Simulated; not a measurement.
## Is HfInSi in the AlB2 type a stable metal?

The plan: relax HfInSi in the AlB2 type, check its phonons, and, if the lattice is stable, compute its Eliashberg function and ρ(T).

Main program and level: unnamed code; DFT PBEsol, scalar-relativistic, plane waves, PAW.

The structure was built from a prototype and need not be the compound's stable phase.

### Step 1. Starting point

It takes space group P-6m2 (No. 187, hexagonal). The conventional cell has a = 4.224 Å, b = 4.224 Å, c = 4.436 Å, α = 90.00°, β = 90.00°, γ = 120.00°. Nearest to Hf lie 6 Si at 3.30 Å and 6 In at 3.30 Å. Nearest to Si lie 3 In at 2.44 Å and 6 Hf at 3.30 Å. In has 3 Si at 2.44 Å and 6 Hf at 3.30 Å nearest. Farther neighbours are not listed.

### Step 2. Relaxing cell and atoms

The structure is brought to rest under this functional.

The input, input.yaml:

```yaml
crystal:
  lattice:
    - [4.22431, 0.0, 0.0]
    - [-2.11216, 3.65836, 0.0]
    - [0.0, 0.0, 4.43553]
  atoms:
    - { symbol: Hf, position: [0.0, 0.0, 0.0] }
    - { symbol: Si, position: [0.33333333, 0.66666667, 0.5] }
    - { symbol: In, position: [0.66666667, 0.33333333, 0.5] }
kpoints:
  mp_grid: { grid: [9, 9, 8] }
hamiltonian:
  xc: pbesol
scf:
  occupations: { method: gaussian, width: 0.1 }
output:
  forces: true
  stress: true
  eigenvalues: true
relax:
  adjacent_minimum: "off"
  f_tol: 0.005
  max_steps: 80
  cell: { stress_tol: 0.05 }
```

The run is started by

```bash
> dft run input.yaml --threads 4 --pin off --max-ram 10240MiB --backend cpu --events-out ev --progress --plain --runs-dir out
```

Numbers of over 12 decimals in the logs are rounded to 6 here.

Output:

```text
Engine: dft, aarch64-unknown-linux-gnu
Pseudopotentials: kind: paw
Pseudopotential: Hf, paw, valence charge 26, recommended cutoff 420 eV (normal), Hf.paw
Pseudopotential: Si, paw, valence charge 4, recommended cutoff 420 eV (normal), Si.paw
Pseudopotential: In, paw, valence charge 13, recommended cutoff 420 eV (normal), In.paw
Functional definition: PBEsol
  exchange = pbesol_x
  correlation = pbesol_c
Crystal: 3 atoms, lattice volume = 68.547 Å³
Basis set: ecut = 420 eV, 1329 PW (Γ), exchange–correlation on 60×60×60 points (8 copies of the dense FFT grid, shifted against one another)
Bands: 26, of which v1, the nominal top of the filled ones, is band 22 counted from 1 (21 counted from 0)
Symmetry: 12 space group operations
Space group: P-6m2 (ITA 187), of the structure as read, at distance tolerance 4.1e-5 Å
k-points: 60 of 648 (time reversal used)
Non-local potential: Hf, projectors of the file, l = 0: 3, l = 1: 2, l = 2: 2, l = 3: 3
Non-local potential: Si, projectors of the file, l = 0: 2, l = 1: 2, l = 2: 2
Non-local potential: In, projectors of the file, l = 0: 2, l = 1: 2, l = 2: 2, l = 3: 2
PAW form: soft (Blöchl's): semilocal exchange-correlation on the pseudo side does not see the compensation charge
PAW frozen core: Hf, regenerated for the run's functional, and the local potential with it (the file was generated under x = pbe(κ = 0.804, μ = 0.219515), c = pbe(β = 0.066725))
PAW frozen core: Si, regenerated for the run's functional, and the local potential with it (the file was generated under x = pbe(κ = 0.804, μ = 0.219515), c = pbe(β = 0.066725))
PAW frozen core: In, regenerated for the run's functional, and the local potential with it (the file was generated under x = pbe(κ = 0.804, μ = 0.219515), c = pbe(β = 0.066725))
PAW one-centre angular grid: Hf, 590 points (default); XC on 64 Gauss nodes
PAW one-centre angular grid: Si, 110 points (default); XC on 64 Gauss nodes
PAW one-centre angular grid: In, 590 points (default); XC on 64 Gauss nodes
Initial density: superposition of atomic densities (neutral atoms: chi_scale 0, normalization atom), corrected by the library's trained network
Initial wavefunctions: pseudopotential atomic-orbital guess
Functional: x = pbesol(κ = 0.804, μ = 0.123457), c = pbesol(β = 0.046)
SCF iter   1: F=—  HF=-21743.245185 eV  |F-HF|=—  |Δ(HF+E_count)|=         —  Δρ=5.53e-3  dr2=5.15e-2  ethr=1.77e-3  ⟨swp⟩=5.4  Hψ=6210  notcnv=0
preconditioner: auto → Kerker (q_TF=auto, 2.524 Å⁻¹)  [metal: Δε(μ)=0.016 eV  Ē_g=12.458 eV  σ=0.100 eV  W_gap=0.09  n_scr=20 (ndim 8)  ℏωp=26.5 eV  f_vac=0.000  D(μ)=3.46/eV (n_scr^D=28)]
SCF iter   2: F=—  HF=-21743.236929 eV  |F-HF|=—  |Δ(HF+E_count)|=   8.26e-3  Δρ=2.43e-3  dr2=9.76e-3  ethr=1.20e-4  ⟨swp⟩=1.0  Hψ=2041  notcnv=0
SCF iter   3: F=—  HF=-21743.234927 eV  |F-HF|=—  |Δ(HF+E_count)|=   2.00e-3  Δρ=6.23e-4  dr2=5.04e-4  ethr=2.27e-5  ⟨swp⟩=2.0  Hψ=2312  notcnv=0
SCF iter   4: F=—  HF=-21743.234696 eV  |F-HF|=—  |Δ(HF+E_count)|=   2.31e-4  Δρ=3.93e-4  dr2=1.55e-4  ethr=1.17e-6  ⟨swp⟩=2.0  Hψ=2857  notcnv=0
SCF iter   5: F=—  HF=-21743.234653 eV  |F-HF|=—  |Δ(HF+E_count)|=   4.30e-5  Δρ=1.13e-4  dr2=1.54e-5  ethr=3.61e-7  ⟨swp⟩=2.0  Hψ=2309  notcnv=0
SCF iter   6: F=—  HF=-21743.234669 eV  |F-HF|=—  |Δ(HF+E_count)|=   1.55e-5  Δρ=3.22e-5  dr2=1.43e-6  ethr=3.58e-8  ⟨swp⟩=2.0  Hψ=2772  notcnv=0
SCF iter   7: F=—  HF=-21743.234668 eV  |F-HF|=—  |Δ(HF+E_count)|=   2.89e-7  Δρ=9.97e-6  dr2=1.39e-7  ethr=3.33e-9  ⟨swp⟩=2.0  Hψ=2850  notcnv=0
SCF iter   8: F=-21743.234668 eV  HF=-21743.234668 eV  |F-HF|=1.01e-8  |Δ(HF+E_count)|=   2.78e-8  Δρ=3.31e-6  dr2=9.39e-9  ethr=2.33e-10  ⟨swp⟩=4.5  Hψ=5751  notcnv=0
SCF 1 converged in 8 iterations: F = -21743.234668 eV  dr2 = 9.39e-9
  greatest PAW one-centre occupation: 0.998 electrons in one spin orbital (limit 2), on the Hf atom at site 0 (counted from 0), in its partial waves of l = 3
relax step   1: F+E_penalty+E_count = -21743.23466841 eV  Δ(F+E_penalty+E_count) = +0.000e0 eV  max|allowed force component| = 5.243e-17 eV/Å  Δτ_max = 0.0000 Å  P = -6.405 GPa  Ω = 68.547 Å³  (8 SCF iters, dr2 threshold 1.00e-7 eV, accepted)
Crystal: 3 atoms, lattice volume = 65.324 Å³
Basis set: ecut = 420 eV, 1233 PW (Γ), exchange–correlation on 60×60×60 points (8 copies of the dense FFT grid, shifted against one another)
Initial density: handed on by an earlier stage of this run
Initial wavefunctions: those handed on with the density
iter 1 solved again at ethr=3.79e-5 eV; its pass at ethr=3.10e-3 eV (dr2=1.63e-2 eV) is discarded
SCF iter   1: F=—  HF=-21743.610335 eV  |F-HF|=—  |Δ(HF+E_count)|=         —  Δρ=3.67e-3  dr2=1.65e-2  ethr=3.79e-5  ⟨swp⟩=2.0  Hψ=9256  notcnv=0
preconditioner: auto → Kerker (q_TF=auto, 2.545 Å⁻¹)  [metal: Δε(μ)=0.015 eV  Ē_g=12.559 eV  σ=0.100 eV  W_gap=0.09  n_scr=20 (ndim 8)  ℏωp=27.2 eV  f_vac=0.000  D(μ)=2.75/eV (n_scr^D=20)]
SCF iter   2: F=—  HF=-21743.607008 eV  |F-HF|=—  |Δ(HF+E_count)|=   3.33e-3  Δρ=2.08e-3  dr2=5.42e-3  ethr=3.79e-5  ⟨swp⟩=2.0  Hψ=1661  notcnv=0
SCF iter   3: F=—  HF=-21743.605408 eV  |F-HF|=—  |Δ(HF+E_count)|=   1.60e-3  Δρ=4.81e-4  dr2=3.71e-4  ethr=1.26e-5  ⟨swp⟩=2.0  Hψ=2367  notcnv=0
SCF iter   4: F=—  HF=-21743.605269 eV  |F-HF|=—  |Δ(HF+E_count)|=   1.38e-4  Δρ=3.24e-4  dr2=1.38e-4  ethr=8.63e-7  ⟨swp⟩=2.0  Hψ=2871  notcnv=0
SCF iter   5: F=—  HF=-21743.605200 eV  |F-HF|=—  |Δ(HF+E_count)|=   6.90e-5  Δρ=1.23e-4  dr2=1.92e-5  ethr=3.21e-7  ⟨swp⟩=2.0  Hψ=2725  notcnv=0
SCF iter   6: F=—  HF=-21743.605194 eV  |F-HF|=—  |Δ(HF+E_count)|=   6.52e-6  Δρ=3.61e-5  dr2=1.42e-6  ethr=4.48e-8  ⟨swp⟩=2.0  Hψ=2841  notcnv=0
SCF iter   7: F=-21743.605193 eV  HF=-21743.605193 eV  |F-HF|=1.88e-8  |Δ(HF+E_count)|=   8.07e-7  Δρ=7.84e-6  dr2=6.34e-8  ethr=6.98e-10  ⟨swp⟩=7.7  Hψ=8755  notcnv=0
SCF 2 converged in 7 iterations: F = -21743.605193 eV  dr2 = 6.34e-8
relax step   2: F+E_penalty+E_count = -21743.60519279 eV  Δ(F+E_penalty+E_count) = -3.705e-1 eV  max|allowed force component| = 5.860e-17 eV/Å  Δτ_max = 0.0000 Å  P = -5.003 GPa  Ω = 65.324 Å³  energy of the carried Pulay correction = +6.714e-4 eV  (7 SCF iters, dr2 threshold 3.00e-7 eV, accepted)
Crystal: 3 atoms, lattice volume = 62.564 Å³
Basis set: ecut = 420 eV, 1207 PW (Γ), exchange–correlation on 60×60×60 points (8 copies of the dense FFT grid, shifted against one another)
iter 1 solved again at ethr=4.29e-5 eV; its pass at ethr=3.10e-3 eV (dr2=1.85e-2 eV) is discarded
SCF iter   1: F=—  HF=-21743.944348 eV  |F-HF|=—  |Δ(HF+E_count)|=         —  Δρ=3.76e-3  dr2=1.87e-2  ethr=4.29e-5  ⟨swp⟩=2.0  Hψ=10126  notcnv=0
[...]
relax step   7: F+E_penalty+E_count = -21744.63535530 eV  Δ(F+E_penalty+E_count) = -2.008e-1 eV  max|allowed force component| = 5.860e-17 eV/Å  Δτ_max = 0.0000 Å  P = +0.701 GPa  Ω = 56.202 Å³  energy of the carried Pulay correction = +2.711e-3 eV  (8 SCF iters, dr2 threshold 3.00e-7 eV, accepted)
relax step   8: F+E_penalty+E_count = -21744.83182078 eV  Δ(F+E_penalty+E_count) = -1.965e-1 eV  max|allowed force component| = 5.551e-17 eV/Å  Δτ_max = 0.0000 Å  P = +2.889 GPa  Ω = 54.629 Å³  energy of the carried Pulay correction = +3.089e-3 eV  (7 SCF iters, dr2 threshold 3.00e-7 eV, accepted)
relax step   9: F+E_penalty+E_count = -21744.82038760 eV  Δ(F+E_penalty+E_count) = +1.143e-2 eV  max|allowed force component| = 1.326e-16 eV/Å  Δτ_max = 0.0000 Å  P = -2.139 GPa  Ω = 57.238 Å³  energy of the carried Pulay correction = +2.397e-3 eV  (8 SCF iters, dr2 threshold 3.00e-7 eV, rejected (line search))
relax step  10: F+E_penalty+E_count = -21744.86959794 eV  Δ(F+E_penalty+E_count) = -3.778e-2 eV  max|allowed force component| = 2.190e-16 eV/Å  Δτ_max = 0.0000 Å  P = -0.866 GPa  Ω = 56.444 Å³  energy of the carried Pulay correction = +2.612e-3 eV  (9 SCF iters, accepted)
relax step  11: F+E_penalty+E_count = -21744.87179438 eV  Δ(F+E_penalty+E_count) = -2.196e-3 eV  max|allowed force component| = 7.093e-17 eV/Å  Δτ_max = 0.0000 Å  P = +0.003 GPa  Ω = 56.000 Å³  energy of the carried Pulay correction = +2.724e-3 eV  (6 SCF iters, dr2 threshold 3.00e-7 eV, accepted)
relax step  12: F+E_penalty+E_count = -21744.87646338 eV  Δ(F+E_penalty+E_count) = -4.669e-3 eV  max|allowed force component| = 5.551e-17 eV/Å  Δτ_max = 0.0000 Å  P = +0.142 GPa  Ω = 56.000 Å³  stress off target by 2.16e-1 GPa  SCF on the basis re-selected at this cell (its energy is not comparable with the rows above)  (7 SCF iters)
relax step  13: F+E_penalty+E_count = -21744.87651012 eV  Δ(F+E_penalty+E_count) = -4.674e-5 eV  max|allowed force component| = 6.785e-17 eV/Å  Δτ_max = 0.0000 Å  P = +0.006 GPa  Ω = 56.074 Å³  energy of the carried Pulay correction = -2.090e-5 eV  (6 SCF iters, dr2 threshold 1.17e-7 eV, accepted)
iter 1 solved again at ethr=2.91e-8 eV; its pass at ethr=3.10e-3 eV (dr2=1.25e-5 eV) is discarded
SCF iter   1: F=—  HF=-21744.876544 eV  |F-HF|=—  |Δ(HF+E_count)|=         —  Δρ=2.80e-6  dr2=9.12e-10  ethr=2.91e-8  ⟨swp⟩=3.4  Hψ=10864  notcnv=0
eigensolver tolerance schedule: the retry pair's looser diagonalisation over-reported the residual by 13719.04 of it (diagonalisation noise at 0.15 of the residual, at the tolerance the schedule requests for it); recorded, not acted on — ethr = c·dr2/N_el stays at c = 1.0e-1
preconditioner: auto → none  [metal: Δε(μ)=0.027 eV  Ē_g=15.737 eV  σ=0.100 eV  W_gap=0.15  n_scr=8 (ndim 8)  ℏωp=31.8 eV  f_vac=0.000  D(μ)=2.94/eV (n_scr^D=32)]
SCF iter   2: F=—  HF=-21744.876538 eV  |F-HF|=—  |Δ(HF+E_count)|=   6.06e-6  Δρ=1.46e-6  dr2=4.34e-10  ethr=2.12e-12  ⟨swp⟩=3.1  Hψ=3862  notcnv=0
SCF iter   3: F=—  HF=-21744.876538 eV  |F-HF|=—  |Δ(HF+E_count)|=    0.00e0  Δρ=7.18e-7  dr2=5.29e-11  ethr=1.01e-12  ⟨swp⟩=2.0  Hψ=2820  notcnv=0
iter 4 did not close the SCF: its close was put off for the readings that it lacked (scf_convergence_deferred on its scf_iter line)
SCF iter   4: F=-21744.876538 eV  HF=-21744.876538 eV  |F-HF|=3.64e-12  |Δ(HF+E_count)|=  4.73e-11  Δρ=2.59e-7  dr2=1.02e-11  ethr=1.00e-12  ⟨swp⟩=1.0  Hψ=1560  notcnv=0
iter 5 did not close the SCF: its close was put off for the readings that it lacked (scf_convergence_deferred on its scf_iter line)
SCF iter   5: F=-21744.876538 eV  HF=-21744.876538 eV  |F-HF|=3.64e-12  |Δ(HF+E_count)|=  3.64e-12  Δρ=6.75e-8  dr2=6.46e-13  ethr=1.00e-12  ⟨swp⟩=1.0  Hψ=1560  notcnv=0
iter 6 did not close the SCF: its close was put off for the readings that it lacked (scf_convergence_deferred on its scf_iter line)
SCF iter   6: F=-21744.876538 eV  HF=-21744.876538 eV  |F-HF|=3.64e-12  |Δ(HF+E_count)|=  3.64e-12  Δρ=1.40e-8  dr2=5.28e-14  ethr=1.00e-12  ⟨swp⟩=1.0  Hψ=1560  notcnv=0
iter 7 did not close the SCF: its close was put off for the readings that it lacked (scf_convergence_deferred on its scf_iter line)
SCF iter   7: F=-21744.876538 eV  HF=-21744.876538 eV  |F-HF|=3.64e-12  |Δ(HF+E_count)|=  3.64e-12  Δρ=2.49e-9  dr2=2.81e-15  ethr=1.00e-12  ⟨swp⟩=1.0  Hψ=1560  notcnv=0
SCF iter   8: F=-21744.876538 eV  HF=-21744.876538 eV  |F-HF|=0.00e0  |Δ(HF+E_count)|=  3.64e-12  Δρ=4.74e-10  dr2=1.05e-16  ethr=1.00e-12  ⟨swp⟩=2.2  Hψ=4630  notcnv=0
SCF 14 converged in 8 iterations: F = -21744.876538 eV  dr2 = 1.05e-16
relax step  14: F+E_penalty+E_count = -21744.87653834 eV  Δ(F+E_penalty+E_count) = -2.822e-5 eV  max|allowed force component| = 3.392e-17 eV/Å  Δτ_max = 0.0000 Å  P = +0.006 GPa  Ω = 56.074 Å³  stress off target by 8.10e-3 GPa  SCF on the basis re-selected at this cell (its energy is not comparable with the rows above)  (8 SCF iters)
basis re-selected at this cell: Δ(F+E_penalty+E_count) = -2.822e-5 eV, ΔP = -0.000 GPa vs the last step (what re-selecting the basis moved, of the pressure what is left beyond the Pulay correction that the steps carried, after the strain that the cell walked since its last selection, with what the two solves' SCF thresholds leave and, on support functions, any second-order correction that the steps lacked; it is no m [...]
SCF converged after 8 iterations
Free energy (F): -21744.876538 eV
Harris-Foulkes:  -21744.876538 eV  (|F-HF|=0.00e0)
Internal energy: -21744.861845 eV  (E = F + TS)
E sigma→0 (E₀):  -21744.869192 eV
Entropy (-TS):   -0.014694 eV (-4.898 meV/atom)
Fermi energy:    15.841624 eV
--- Per-component energies (eV) ---
  E_band       = 8.686796
  E_kinetic    = 711.429681
  E_local      = -7276.586451  (includes V_loc(G=0)·N_el)
  E_nonlocal   = -846.527697
  E_hartree    = 3359.434177
  E_xc         = -568.054926
  E_vxc        = -415.741459  (∫ρ·V_xc dr)
  E_paw        = -11388.483774  (= ΣΔE_a)
  E_vpaw       = 1117.244337  (= ΣTr[D̂ρ^β])
  E_aug_tail   = 0.000031  (compensation charges beyond the density's cutoff)
  E_ewald      = -5737.591440
  E_core_change = 1.518555  (= ΣΔE_core)
  E_smearing   = -0.014694  (= −TS)
  E_closure    = -0.000000  (closes the sum)
  Σ components = -21744.876538   (vs F -21744.876538, Δ=0.00e0)
--- Forces (eV/Å), atoms counted from 1 ---
  atom   1  Hf    -0.00000000    -0.00000000     0.00000000
  atom   2  Si    -0.00000000     0.00000000     0.00000000
  atom   3  In    -0.00000000     0.00000000     0.00000000
  max |Σ_I F_I| component: 1.20e-16 eV/Å
--- Stress (GPa, compression-positive) ---
        0.004713       0.000000       0.000000
        0.000000       0.004713       0.000000
        0.000000       0.000000       0.008096
  P = ⅓ Tr σ = 0.0058 GPa (0.058 kbar)
--- Band table (eV; the first three rows and the last of 60) ---
  k-point 0: bands = [... 18 lower, 11.7037, 12.0639, 13.9115, 16.1246, 16.1246, 19.9672, 19.9672, 20.9113]
  k-point 1: bands = [... 18 lower, 11.9985, 12.3518, 14.4701, 15.7706, 15.7706, 18.4557, 20.1070, 20.1070]
  k-point 2: bands = [... 18 lower, 12.8477, 13.1668, 14.2576, 14.9636, 14.9636, 17.5501, 19.7713, 19.7713]
  k-point 59: bands = [... 18 lower, 11.8983, 12.8478, 13.4508, 15.6605, 16.6578, 17.7484, 18.1804, 18.5646]
--- Relaxed structure (12 steps of the walk, 11 accepted, 2 SCFs on fresh bases) ---
  F+E_penalty+E_count = -21744.87653834 eV   max|allowed force component| = 3.392e-17 eV/Å   (the final SCF, on the basis selected at the relaxed cell)
  cell:  # Å, volume = 56.0738 Å³
    - [4.737166, 3.237220096351095e-6, 0.0]
    - [-2.368586, 4.102505, 0.0]
    - [0.0, 0.0, 2.885306]
  atoms:
    - { symbol: Hf, position: [0, 0, 0.0] }
    - { symbol: Si, position: [0.333333, 0.666667, 0.500000] }
    - { symbol: In, position: [0.666667, 0.333333, 0.500000] }
```

The job ended after 59 s (4 threads of Arm Neoverse V1, shared host; peak memory 0.51 GiB).

Step by step:

```
step  energy less that of the first step (eV)  largest force component (eV/Å)  pressure (GPa)  volume (Å³)
   1                                   0.0000                          0.0000           -6.40        68.55
   2                                  -0.3705                          0.0000           -5.00        65.32
   3                                  -0.7039                          0.0000           -3.45        62.56
   4                                  -0.9687                          0.0000           -1.85        60.23
   5                                  -1.1316                          0.0000            0.19        58.08
   6                                  -1.1998                          0.0000            0.28        57.38
   7                                  -1.4007                          0.0000            0.70        56.20
   8                                  -1.5972                          0.0000            2.89        54.63
   9                                  -1.5857                          0.0000           -2.14        57.24
  10                                  -1.6349                          0.0000           -0.87        56.44
  11                                  -1.6371                          0.0000            0.00        56.00
 12*                                  -1.6418                          0.0000            0.14        56.00
  13                                  -1.6418                          0.0000            0.01        56.07
 14*                                  -1.6419                          0.0000            0.01        56.07
```

Relaxation steps marked * repeat the geometry before them on a plane-wave basis chosen anew for their cell, so energy and pressure can jump there. Relaxation step 9 was tried and not accepted.

The run keeps the 12 symmetry operations that it works with, so distortions that break them were not tested.

```
     cell as run  before  after   change
           a (Å)   4.224  4.737  +12.1 %
           b (Å)   4.224  4.737  +12.1 %
           c (Å)   4.436  2.885  -35.0 %
volume (Å³/atom)   22.85  18.69  -18.2 %
```

The relaxed structure:

```xyz
3
Lattice="4.7372 0.0000 0.0000 -2.3686 4.1025 0.0000 0.0000 0.0000 2.8853" Properties=species:S:1:pos:R:3 pbc="T T T"
Hf    0.0000    0.0000    0.0000
Si    0.0000    2.7350    1.4427
In    2.3686    1.3675    1.4427
```

Numbers from this step:

* pressure: 0.005841 GPa
* volume per atom: 18.69 Å³
* metallic on mesh: yes
* gap on the k-mesh: 0 eV

The largest force is now zero by symmetry and the largest stress component 0.0081 GPa.

### Step 3. Relaxing cell and atoms

The relaxation is repeated from the new cell as a check.

input.yaml, the sections that differ from step 2:

```yaml
crystal:
  lattice:
    - [4.7371664583, 3.2372e-06, 0.0]
    - [-2.3685860327, 4.1025048763, 0.0]
    - [0.0, 0.0, 2.8853056921]
  atoms:
    - { symbol: Hf, position: [0.0, 0.0, 0.0] }
    - { symbol: Si, position: [0.3333333333, 0.6666666667, 0.5] }
    - { symbol: In, position: [0.6666666667, 0.3333333333, 0.5] }
kpoints:
  mp_grid: { grid: [9, 9, 10] }
# hamiltonian, scf, output, relax: as in step 2
```

Output:

```text
[the first part of the log is left out]
  E_paw        = -11388.581262  (= ΣΔE_a)
  E_vpaw       = 1117.071812  (= ΣTr[D̂ρ^β])
  E_aug_tail   = 0.000031  (compensation charges beyond the density's cutoff)
  E_ewald      = -5732.616353
  E_core_change = 1.518555  (= ΣΔE_core)
  E_smearing   = -0.016411  (= −TS)
  E_closure    = -0.000000  (closes the sum)
  Σ components = -21744.858649   (vs F -21744.858649, Δ=0.00e0)
[...]
--- Stress (GPa, compression-positive) ---
       -0.002389       0.000000       0.000000
        0.000000      -0.002389       0.000000
        0.000000       0.000000      -0.018681
  P = ⅓ Tr σ = -0.0078 GPa (-0.078 kbar)
--- Band table (eV; the first three rows and the last of 72) ---
[...]
--- Relaxed structure (4 steps of the walk, 4 accepted, 1 SCFs on fresh bases) ---
[...]
cell:  # Å, volume = 55.9425 Å³
    - [4.755515, 3.2497688720806803e-6, 0.0]
    - [-2.377760, 4.118395, 0.0]
    - [0.0, 0.0, 2.856384]
  atoms:
    - { symbol: Hf, position: [0, 0, 0.0] }
    - { symbol: Si, position: [0.333333, 0.666667, 0.500000] }
    - { symbol: In, position: [0.666667, 0.333333, 0.500000] }
```

Wall time 18 s (4 threads); peak memory 0.49 GiB; 68 s of CPU time.

Relaxation path:

```
step  energy less that of the first step (eV)  largest force component (eV/Å)  pressure (GPa)  volume (Å³)
   1                                   0.0000                          0.0000           -0.33        56.07
   2                                  -0.0021                          0.0000            0.56        55.63
   3                                  -0.0024                          0.0000           -0.20        56.05
   4                                  -0.0025                          0.0000           -0.01        55.94
   5                                  -0.0025                          0.0000           -0.01        55.94
```

The log counts 1 steps on a newly chosen plane-wave basis, not all of them marked here; energy and pressure can jump at such steps.

```
conventional cell, symmetrised  before  after  change
                         a (Å)   4.737  4.756  +0.4 %
                         b (Å)   4.737  4.756  +0.4 %
                         c (Å)   2.885  2.856  -1.0 %
              volume (Å³/atom)   18.69  18.65  -0.2 %
```

The relaxed structure:

```
Hf Si In
1.0
     4.75551    0.00000    0.00000
    -2.37776    4.11839    0.00000
     0.00000    0.00000    2.85638
Hf Si In
1 1 1
Cartesian
  0.0000 0.0000 0.0000
  0.0000 2.7456 1.4282
  2.3778 1.3728 1.4282
```

This step gave:

```yaml
pressure: -0.007820 GPa
volume_per_atom: 18.65 Å³
```

The largest force is now zero by symmetry and the largest stress component 0.019 GPa.

(Continued in part 2 of 3.)

[Logs are printed without paths, hosts, clocks, repeated set-up lines and the standing remarks that a program may print on its own settings, such as how far it seeks lower states.]

[Hosts, paths, dates, database ids (printed as entryN), source tags and the programs' standing remarks are cut or masked in the printed files.]
